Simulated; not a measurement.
## What other settings do to the phonons of TiSn (model cell, started as zinc blende)

Aim: a phonon run on TiSn (model cell, started as zinc blende) at the usual settings, then tests of other inputs against it.

Program: an electronic-structure code. Level of theory: DFT PBEsol, scalar-relativistic, plane waves, PAW. Results are calculated unless marked as measured.

The structure was built from a prototype and need not be the compound's stable phase.

### 1. The structure

The structure is cubic, space group F-43m (No. 216). The conventional cell has a = 6.223 Å, b = 6.223 Å, c = 6.223 Å, α = 90.00°, β = 90.00°, γ = 90.00°. Nearest to Ti lie 4 Sn at 2.69 Å. Nearest to Sn lie 4 Ti at 2.69 Å. Farther neighbours are not listed.

As a file:

```cif
data_structure
_symmetry_space_group_name_H-M 'F-43m'
_symmetry_Int_Tables_number 216
_cell_length_a 6.2229
_cell_length_b 6.2229
_cell_length_c 6.2229
_cell_angle_alpha 90.000
_cell_angle_beta 90.000
_cell_angle_gamma 90.000
_cell_volume 240.98
loop_
_atom_site_label
_atom_site_type_symbol
_atom_site_symmetry_multiplicity
_atom_site_Wyckoff_symbol
_atom_site_fract_x
_atom_site_fract_y
_atom_site_fract_z
_atom_site_occupancy
Ti1 Ti 4 a 0.00000 0.00000 0.00000 1
Sn1 Sn 4 d 0.25000 0.25000 0.75000 1
```

### 2. Zone-centre response

The cell comes from relaxations at this level that are not shown. The zone centre comes first: it holds the modes that light can see, as far as symmetry allows. No field response is asked.

The input, input.yaml:

```yaml
crystal:
  lattice:
    - [0.0, 3.1114707669, 3.1114707669]
    - [3.1114707669, 0.0, 3.1114707669]
    - [3.1114707669, 3.1114707669, 0.0]
  atoms:
    - { symbol: Ti, position: [0.0, 0.0, 0.0] }
    - { symbol: Sn, position: [0.25, 0.25, 0.25] }
kpoints:
  mp_grid: { grid: [12, 12, 12] }
hamiltonian:
  xc: pbesol
scf:
  occupations: { method: gaussian, width: 0.01 }
output:
  eigenvalues: true
phonons:
  method: dfpt
```

The run is started by

```
> dft run input.yaml --threads 4 --pin off --max-ram 7168MiB --backend cpu --events-out ev --progress --plain --runs-dir out
```

Numbers of over 12 decimals in the logs are rounded to 6 here.

The log of the run:

```text
zone centre: on kpoints.mp_grid the ground state, and the responses unless they are solved on pairs of k-points, stand on 163 of the mesh's 1728 k-points, reduced under 8 symmetry operations, with k and −k counted as one. Each operation leaves every solved displacement unchanged or reverses it
Engine: dft, aarch64-unknown-linux-gnu
Pseudopotentials: kind: paw
Pseudopotential: Ti, paw, valence charge 12, recommended cutoff 420 eV (normal), Ti.paw
Pseudopotential: Sn, paw, valence charge 14, recommended cutoff 420 eV (normal), Sn.paw
Functional definition: PBEsol
  exchange = pbesol_x
  correlation = pbesol_c
Crystal: 2 atoms, lattice volume = 60.246 Å³
Basis set: ecut = 420 eV, 1243 PW (Γ), exchange–correlation on 60×60×60 points (8 copies of the dense FFT grid, shifted against one another)
Bands: 17, of which v1, the nominal top of the filled ones, is band 13 counted from 1 (12 counted from 0)
Symmetry: 24 space group operations
k-points: 163 of 1728 (irreducible under 8 space group operations, time reversal used)
Non-local potential: Ti, projectors of the file, l = 0: 3, l = 1: 2, l = 2: 3, l = 3: 1
Non-local potential: Sn, projectors of the file, l = 0: 2, l = 1: 2, l = 2: 2, l = 3: 2
PAW form: soft (Blöchl's): semilocal exchange-correlation on the pseudo side does not see the compensation charge
PAW frozen core: Ti, regenerated for the run's functional, and the local potential with it (the file was generated under x = pbe(κ = 0.804, μ = 0.219515), c = pbe(β = 0.066725))
PAW frozen core: Sn, regenerated for the run's functional, and the local potential with it (the file was generated under x = pbe(κ = 0.804, μ = 0.219515), c = pbe(β = 0.066725))
PAW one-centre angular grid: Ti, 590 points (default); XC on 64 Gauss nodes
PAW one-centre angular grid: Sn, 590 points (default); XC on 64 Gauss nodes
Initial density: superposition of atomic densities (neutral atoms: chi_scale 0, normalization atom), corrected by the library's trained network
Initial wavefunctions: pseudopotential atomic-orbital guess
Functional: x = pbesol(κ = 0.804, μ = 0.123457), c = pbesol(β = 0.046)
SCF iter   1: F=—  HF=-8422.034108 eV  |F-HF|=—  |Δ(HF+E_count)|=         —  Δρ=1.08e-2  dr2=9.63e-2  ethr=1.77e-3  ⟨swp⟩=6.1  Hψ=14905  notcnv=0
preconditioner: auto → none  [insulator: Δε(μ)=0.247 eV  Ē_g=13.809 eV  σ=0.010 eV  W_gap=1.00  n_scr=14 (ndim 8)  ℏωp=20.3 eV  f_vac=0.002  D(μ)=0.00/eV (n_scr^D=0)  ε∞_Penn≈3.2]
SCF iter   2: F=—  HF=-8422.021027 eV  |F-HF|=—  |Δ(HF+E_count)|=   1.31e-2  Δρ=2.66e-3  dr2=4.68e-3  ethr=3.70e-4  ⟨swp⟩=2.0  Hψ=4727  notcnv=0
SCF iter   3: F=—  HF=-8422.020689 eV  |F-HF|=—  |Δ(HF+E_count)|=   3.38e-4  Δρ=4.86e-4  dr2=5.12e-5  ethr=1.80e-5  ⟨swp⟩=2.0  Hψ=3878  notcnv=0
SCF iter   4: F=—  HF=-8422.020744 eV  |F-HF|=—  |Δ(HF+E_count)|=   5.48e-5  Δρ=5.57e-5  dr2=1.45e-6  ethr=1.97e-7  ⟨swp⟩=2.0  Hψ=3730  notcnv=0
SCF iter   5: F=—  HF=-8422.020743 eV  |F-HF|=—  |Δ(HF+E_count)|=   1.10e-6  Δρ=4.47e-6  dr2=8.29e-9  ethr=5.59e-9  ⟨swp⟩=2.2  Hψ=3518  notcnv=0
SCF iter   6: F=—  HF=-8422.020743 eV  |F-HF|=—  |Δ(HF+E_count)|=   2.06e-9  Δρ=2.15e-6  dr2=2.67e-9  ethr=3.19e-11  ⟨swp⟩=2.4  Hψ=4948  notcnv=0
SCF iter   7: F=—  HF=-8422.020743 eV  |F-HF|=—  |Δ(HF+E_count)|=   1.10e-9  Δρ=3.41e-7  dr2=8.16e-11  ethr=1.03e-11  ⟨swp⟩=2.0  Hψ=4238  notcnv=0
SCF iter   8: F=-8422.020743 eV  HF=-8422.020743 eV  |F-HF|=5.46e-12  |Δ(HF+E_count)|=  5.46e-12  Δρ=6.62e-8  dr2=3.51e-12  ethr=1.00e-12  ⟨swp⟩=5.9  Hψ=10675  notcnv=0
SCF 1 converged in 8 iterations: F = -8422.020743 eV  dr2 = 3.51e-12
  greatest PAW one-centre occupation: 0.999 electrons in one spin orbital (limit 2), on the Ti atom at site 0 (counted from 0), in its partial waves of l = 0
DFPT response loops at Γ: preconditioner auto → Resta (q_TF=auto, 2.372 Å⁻¹)  ε∞=17.5 (no band partly filled); β = 1.00, the filter's whole step (`scf.mixing.beta` (0.50) is not read by the response loops at its default; to damp them type it under 1.00, their step now; it binds the ground state too); Broyden in place of MSR1
SCF converged after 8 iterations
Free energy (F): -8422.020743 eV
Harris-Foulkes:  -8422.020743 eV  (|F-HF|=5.46e-12)
Internal energy: -8422.020743 eV  (E = F + TS)
E sigma→0 (E₀):  -8422.020743 eV
Fermi energy:    7.078995 eV
--- Per-component energies (eV) ---
  E_band       = -351.947443
  E_kinetic    = 458.447744
  E_local      = -2319.300548  (includes V_loc(G=0)·N_el)
  E_nonlocal   = -19.079167
  E_hartree    = 1135.423186
  E_xc         = -474.056777
  E_vxc        = -216.011317  (∫ρ·V_xc dr)
  E_paw        = -5088.567698  (= ΣΔE_a)
  E_vpaw       = -526.850586  (= ΣTr[D̂ρ^β])
  E_aug_tail   = 0.000111  (compensation charges beyond the density's cutoff)
  E_ewald      = -2115.311818
  E_core_change = 0.424224  (= ΣΔE_core)
  E_smearing   = -0.000000  (= −TS)
  E_closure    = 0.000000  (closes the sum)
  Σ components = -8422.020743   (vs F -8422.020743, Δ=0.00e0)
--- Band table (eV; the first three rows and the last of 163) ---
  k-point 0: bands = [... 9 lower, -0.8285, 6.2296, 6.2296, 6.2296, 7.8531, 7.8531, 12.0542, 12.7168]
  k-point 1: bands = [... 9 lower, -0.7629, 6.1246, 6.2508, 6.2508, 7.8397, 7.8397, 11.5895, 12.4845]
  k-point 2: bands = [... 9 lower, -0.5728, 5.8391, 6.3051, 6.3051, 7.8141, 7.8141, 10.5466, 12.0347]
  k-point 162: bands = [... 9 lower, 0.9752, 5.3266, 5.5220, 6.7567, 7.2341, 7.8908, 8.1110, 8.5962]
--- Phonons (Γ-DFPT): 2 representative perturbations + reference, on 163 of 1728 k-points (Σ response iterations 6) ---
  k mesh reduced under 8 symmetry operations, with k and −k counted as one. Each operation leaves every solved displacement unchanged or reverses it
  ASR residual: 5.964e-5 → 0.000e0 eV/Å²; symmetrization residual: 6.641e-6 eV/Å²
  ASR residual per site (eV/Å²): 5.96e-5 3.56e-5
  Γ frequencies (cm⁻¹): 0.00 0.00 0.00 214.87 214.87 214.87
  non-analytic LO–TO correction: not included (Born effective charges unavailable; polar crystals: no LO–TO splitting at Γ)
```

It took 16 s on 4 threads of Arm Neoverse V1, shared host; peak memory 0.82 GiB; 59 s of CPU time.

Numbers from this step:

```
gap on the k-mesh                                       : 0.1970 eV
volume per atom                                         : 30.12 Å³
sum-rule residual before enforcement                    : 5.96e-5 eV/Å²
point group                                             : -43m
highest optical mode at the zone centre (no LO-TO term) : 214.9 cm⁻¹
lowest optical zone-centre mode                         : 214.9 cm⁻¹
```

Without the LO-TO term. Patterns of degenerate modes are one choice out of their space. The modes at Γ (shares of kinetic energy by element, %):

| mode | frequency (cm⁻¹) | symmetry | Ti % | Sn % |
| --- | --- | --- | --- | --- |
| 1 | 0.0 | acoustic | 29 | 71 |
| 2 | 0.0 | acoustic | 29 | 71 |
| 3 | 0.0 | acoustic | 29 | 71 |
| 4 | 214.9 | T2 | 71 | 29 |
| 5 | 214.9 | T2 | 71 | 29 |
| 6 | 214.9 | T2 | 71 | 29 |

Displacements in mode 4 (214.9 cm⁻¹), the largest set to 1:
```
Ti1 -0.01  1.00  0.00
Sn2  0.00 -0.40  0.00
```

Before it was imposed, the acoustic sum rule was missed by 6.0e-5 eV/Å². Small misses are needed for a sound result but don't prove that mesh and cutoff are converged. The lowest optical mode is real, 215 cm⁻¹.

### 3. Response at finite wavevector

Stability and thermal properties need the whole zone. Linear response on a 4×4×4 q mesh gives force constants as far as a supercell of that size would.

input.yaml, as its differences from that of step 2:

```diff
@@ -18 +18,8 @@
   method: dfpt
+  qmesh: [4, 4, 4]
+  temperatures: { t_max: 1000, t_step: 50 }
+  qpath:
+    path:
+      - [[0.0, 0.0, 0.0], [-0.5, -0.5, 0.0], [-0.375, -0.375, 0.25]]
+      - [[-0.375, 0.0, 0.375], [0.0, 0.0, 0.0], [0.0, 0.0, 0.5], [-0.5, -0.25, 0.25], [-0.5, -0.5, 0.0]]
+    npoints: 10
```

The log of the run:

```text
Warning: phonons: the dynamical matrix that this run interpolates holds no multipole term above the dipole-dipole one, and a site of this crystal is no centre of inversion, so its interpolated transverse optical and acoustic branches and sound speeds can stay off near Gamma, and the density of states and the thermodynamics with them. What a run solves at a wave vector of phonons.qpoints, Gamma apart, where the deck admits one, is free of this, and under fd what a larger phonons.supercell samples
[...]
Crystal: 2 atoms, lattice volume = 60.246 Å³
Basis set: ecut = 420 eV, 1243 PW (Γ), exchange–correlation on 60×60×60 points (8 copies of the dense FFT grid, shifted against one another)
Bands: 17, of which v1, the nominal top of the filled ones, is band 13 counted from 1 (12 counted from 0)
Symmetry: 24 space group operations
k-points: 72 of 1728 (time reversal used)
[...]
SCF iter   1: F=—  HF=-8422.034136 eV  |F-HF|=—  |Δ(HF+E_count)|=         —  Δρ=1.08e-2  dr2=9.63e-2  ethr=1.77e-3  ⟨swp⟩=6.2  Hψ=6565  notcnv=0
[...]
SCF iter   8: F=-8422.020743 eV  HF=-8422.020743 eV  |F-HF|=1.82e-12  |Δ(HF+E_count)|=  1.64e-11  Δρ=4.75e-8  dr2=1.47e-12  ethr=1.00e-12  ⟨swp⟩=4.9  Hψ=5145  notcnv=0
SCF 1 converged in 8 iterations: F = -8422.020743 eV  dr2 = 1.47e-12
[...]
iter 1 solved again at ethr=1.47e-7 eV; its pass at ethr=3.10e-3 eV (dr2=3.83e-5 eV) is discarded
SCF iter   1: F=—  HF=-8422.020745 eV  |F-HF|=—  |Δ(HF+E_count)|=         —  Δρ=4.39e-7  dr2=1.14e-10  ethr=1.47e-7  ⟨swp⟩=3.4  Hψ=9179  notcnv=0
eigensolver tolerance schedule: the retry pair's looser diagonalisation over-reported the residual by 335914.26 of it (diagonalisation noise at an unbounded share of the residual, at the tolerance the schedule requests for it); recorded, not acted on — ethr = c·dr2/N_el stays at c = 1.0e-1
[...]
SCF iter   2: F=—  HF=-8422.020743 eV  |F-HF|=—  |Δ(HF+E_count)|=   1.57e-6  Δρ=2.66e-7  dr2=5.52e-11  ethr=1.00e-12  ⟨swp⟩=4.0  Hψ=3076  notcnv=0
[...]
SCF iter   8: F=-8422.020743 eV  HF=-8422.020743 eV  |F-HF|=1.82e-12  |Δ(HF+E_count)|=    0.00e0  Δρ=8.84e-10  dr2=3.00e-16  ethr=1.00e-12  ⟨swp⟩=1.0  Hψ=2736  notcnv=0
SCF 2 converged in 8 iterations: F = -8422.020743 eV  dr2 = 3.00e-16
k-points: 280 of 1728 (irreducible under 4 space group operations, time reversal used)
[...]
SCF iter   2: F=-8422.020743 eV  HF=-8422.020743 eV  |F-HF|=9.09e-12  |Δ(HF+E_count)|=   2.11e-8  Δρ=1.11e-7  dr2=1.06e-11  ethr=1.00e-12  ⟨swp⟩=6.9  Hψ=18209  notcnv=0
SCF 3 converged in 2 iterations: F = -8422.020743 eV  dr2 = 1.06e-11
NSCF: frozen V_eff on 1 k-points
[...]
── the response to a field inside a basis, on 12×12×12 k-points: an SCF that follows is theirs, and a resumed run solves both again ──
Bands: 14, of which v1, the nominal top of the filled ones, is band 13 counted from 1 (12 counted from 0)
k-points: 182 of 1728 (irreducible under 6 space group operations, time reversal used)
[...]
Eigensolver: Dense (182 Hₖ)
SCF iter   1: F=—  HF=-8422.018301 eV  |F-HF|=—  |Δ(HF+E_count)|=         —  Δρ=6.52e-5  dr2=4.98e-7  ethr=1.00e-1
[...]
SCF iter   4: F=-8422.018301 eV  HF=-8422.018301 eV  |F-HF|=3.68e-8  |Δ(HF+E_count)|=   1.67e-8  Δρ=6.31e-6  dr2=4.15e-8  ethr=4.54e-10
SCF 1 converged in 4 iterations: F = -8422.018301 eV  dr2 = 4.15e-8
DFPT response loops at Γ: preconditioner auto → none (the input reference at scf.mixing.eps_inf says where Resta's filter doesn't serve); β = 0.50; Broyden in place of MSR1
[...]
DFPT response loops at q = (0, 0, 0) (fractional): preconditioner auto → Resta (q_TF=auto, 2.372 Å⁻¹)  ε∞=17.5 (no band partly filled); β = 1.00, the filter's whole step (`scf.mixing.beta` (0.50) is not read by the response loops at its default; to damp them type it under 1.00, their step now; it binds the ground state too); Broyden in place of MSR1
[...]
SCF converged after 8 iterations
Free energy (F): -8422.020743 eV
[...]
Internal energy: -8422.020743 eV  (E = F + TS)
E sigma→0 (E₀):  -8422.020743 eV
Fermi energy:    7.078995 eV
[...]
--- Band table (eV; the first three rows and the last of 72) ---
  k-point 0: bands = [... 9 lower, -0.8285, 6.2296, 6.2296, 6.2296, 7.8531, 7.8531, 12.0542, 12.7168]
  k-point 1: bands = [... 9 lower, -0.7629, 6.1246, 6.2508, 6.2508, 7.8397, 7.8397, 11.5895, 12.4845]
  k-point 2: bands = [... 9 lower, -0.5728, 5.8391, 6.3051, 6.3051, 7.8141, 7.8141, 10.5466, 12.0347]
  k-point 71: bands = [... 9 lower, 0.9752, 5.3266, 5.5220, 6.7567, 7.2341, 7.8908, 8.1110, 8.5962]
--- Phonons (Γ-DFPT): 2 representative perturbations + reference (Σ response iterations 6) ---
  ASR residual: 4.928e-5 → 0.000e0 eV/Å²; symmetrization residual: 6.796e-6 eV/Å²
  ASR residual per site (eV/Å²): 4.93e-5 4.26e-5
  Γ frequencies (cm⁻¹): 0.00 0.00 0.00 214.87 214.87 214.87
  Unit cell's response to a homogeneous field: 3 representative field directions (Σ response iterations 15)
  ε∞ (high-frequency dielectric tensor):
       37.305788     0.000000    -0.000000
        0.000000    37.305788    -0.000000
       -0.000000    -0.000000    37.305788
  ε⁰ (static dielectric tensor): not given — the deck does not say what the cell's rigid motions are, and on a molecule in a box or a wire the rigid rotations would enter the sum over the modes at Γ. For a crystal or a slab, whose only rigid motions are the translations, set phonons.rigid_motions: translations.
  Born effective charges Z* (e; rows j = field, columns β = displacement):
    site 0:
         4.40494   -0.00000   -0.00000
         0.00000    4.40494    0.00000
         0.00000    0.00000    4.40494
    site 1:
        -4.40494    0.00000    0.00000
        -0.00000   -4.40494   -0.00000
        -0.00000   -0.00000   -4.40494
  Z* charge neutrality: 3.059e-3 e pre-enforcement
  solved inside a basis spanned on the 12×12×12 k-mesh, on 12×12×12 k-points, its susceptibility summed on 16×16×16: ε∞ is read to err by 1.7e-1, Z* by 3.1e-2 e; Z* is corrected for what the basis lacks
  optical modes at Γ without the LO–TO term, one row a degenerate level:
      ω (cm⁻¹)  modes    IR ((D/Å)²/amu)
        214.87      3            39.3690
  optical modes at Γ + LO–TO along q̂ = [1.0000, 0.0000, 0.0000]:
      ω (cm⁻¹)  modes    IR ((D/Å)²/amu)
        214.87      2            26.2460
        242.12      1            13.1230
  optical modes at Γ + LO–TO along q̂ = [0.0000, 1.0000, 0.0000]:
      ω (cm⁻¹)  modes    IR ((D/Å)²/amu)
        214.87      2            26.2460
        242.12      1            13.1230
  optical modes at Γ + LO–TO along q̂ = [0.0000, 0.0000, 1.0000]:
      ω (cm⁻¹)  modes    IR ((D/Å)²/amu)
        214.87      2            26.2460
        242.12      1            13.1230
--- Phonons (arbitrary-q DFPT): 8 irreducible q on the 4×4×4 mesh ---
  q = [0.0000, 0.0000, 0.0000] (star 1, of the zone-centre solve; hermiticity 2.35e-6, symmetrization 6.31e-13): -0.00 -0.00 0.00 214.87 214.87 214.87
  q = [0.0000, 0.0000, 0.2500] (star 8, 2 solved perturbations on 936 of 1728 k-point pairs; hermiticity 1.44e-6, symmetrization 5.53e-13): -25.53 -25.53 61.03 220.40 220.40 235.20
[...]
q = [0.0000, 0.2500, 0.2500] (star 6, 4 solved perturbations in 1608 linear systems a pass and spin channel, the states on 510 of 1728 k-point pairs; hermiticity 2.89e-6, symmetrization 9.85e-13): -36.34 -36.34 76.42 218.26 218.26 229.24
[...]
sum rule: each row above includes the acoustic sum rule's correction from the zone centre's row sums; it moved no ω² by more than (0.53 cm⁻¹)²
  mesh force constants: q→R imaginary residual 2.88e-18; ASR residual 4.928e-5 → 0.000e0 eV/Å²; symmetrization residual 6.217e-15 eV/Å²
  interpolated dispersion: 63 rows × 6 modes
  density of states and harmonic sums: on the 20×20×20 q-mesh, interpolated from the force constants of a 4×4×4 supercell (with the dipole–dipole term)
  largest difference from the sums on the solved wave vectors: F 4.58e-3 eV, S 5.92e-6 and C_V 1.33e-6 eV/K
  zero-point energy: 0.046848 eV/cell   skipped modes (ω ≤ 0): 513, of them read as no rigid motion or as one in doubt: 510 (2.000e0 modes/cell left out, lowest -58.73 cm⁻¹)   left out of the sums: 3.33e-1 of the cell's modes: C_V's classical limit lies that fraction below 3 k_B per atom; for a crystal, a wire or a layer, F and S can be off by more, and a phonons.interpolated_qmesh denser along its periods is the remedy for the sampling
```

Run time: 7.4 min. Hardware: 4 threads; peak memory 4 GiB; 29 min of CPU time.

This step gave:

- sum-rule residual before enforcement: 4.93e-5 eV/Å²
- lowest frequency on the path: -58.95 cm⁻¹
- highest frequency on the path or at a solved wavevector: 242.1 cm⁻¹
- lowest mode on the q mesh (acoustic modes at Γ apart): -54.06 cm⁻¹

Frequencies (cm⁻¹) solved at each irreducible wavevector; negative means imaginary. Frequencies by wavevector, by row:

| q in reciprocal lattice units | star | mode 1 | mode 2 | mode 3 | mode 4 | mode 5 | mode 6 |
| --- | --- | --- | --- | --- | --- | --- | --- |
| 0 0 0 | 1 | 0 | 0 | 0 | 214.9 | 214.9 | 214.9 |
| 0 0 0.25 | 8 | -25.5 | -25.5 | 61 | 220.4 | 220.4 | 235.2 |
| 0 0 -0.5 | 4 | -31.4 | -31.4 | 89 | 220.1 | 225.7 | 225.7 |
| 0 0.25 0.25 | 6 | -36.3 | -36.3 | 76.4 | 218.3 | 218.3 | 229.2 |
| 0 0.25 -0.5 | 24 | -51.9 | -39.7 | 112.7 | 209.9 | 218.2 | 222.2 |
| 0 0.25 -0.25 | 12 | -50 | -34.1 | 100.8 | 214.8 | 220.5 | 224 |
| 0 -0.5 -0.5 | 3 | -45.6 | -45.6 | 125.5 | 199.2 | 217.5 | 217.5 |
| 0.25 -0.5 -0.25 | 6 | -54.1 | -50.5 | 130 | 197.9 | 211.3 | 223.1 |

Symmetry leaves 8 wavevectors to solve. The lowest mode among them, the acoustic zeros apart, lies at q = (0.25, -0.5, -0.25) and is imaginary, 54.1i cm⁻¹, so the energy falls along it. Between them the interpolated path dips to 59i cm⁻¹.

### 4. Test: finite displacements in the unit cell alone

The change under test: finite displacements in the unit cell alone. Against the base run the input also has a cap on SCF iterations.

input.yaml, the sections that differ from step 3:

```yaml
scf:
  occupations: { method: gaussian, width: 0.01 }
  max_iter: 90
phonons:
  method: fd
# crystal, kpoints, hamiltonian, output: as in step 3
```

The log of the run:

```text
Error: invalid value for `phonons.supercell`: required by the finite-displacement method on a deck with neither qmesh nor qpoints — the diagonal repeat sets the real-space truncation of the force constants; set supercell: [n1, n2, n3], or qmesh: [n1, n2, n3] to solve the wavevectors of that mesh each in its own smallest supercell, or method: dfpt for the supercell-free response
```

Elapsed: 0.03 s, on 4 threads; peak memory 0.03 GiB.

The input was rejected at the start.

The program's message: “Error: invalid value for `phonons.supercell`: required by the finite-displacement method on a deck with neither qmesh nor qpoints — the diagonal repeat sets the real-space truncation of the force cons …”

The fault put into the input: finite displacements without a supercell.

(Part 1 of 2 ends here.)

[Logs are printed without paths, hosts, clocks, repeated set-up lines and the standing remarks that a program may print on its own settings, such as how far it seeks lower states.]

[Hosts, paths, dates, database ids (printed as entryN), source tags and the programs' standing remarks are cut or masked in the printed files.]
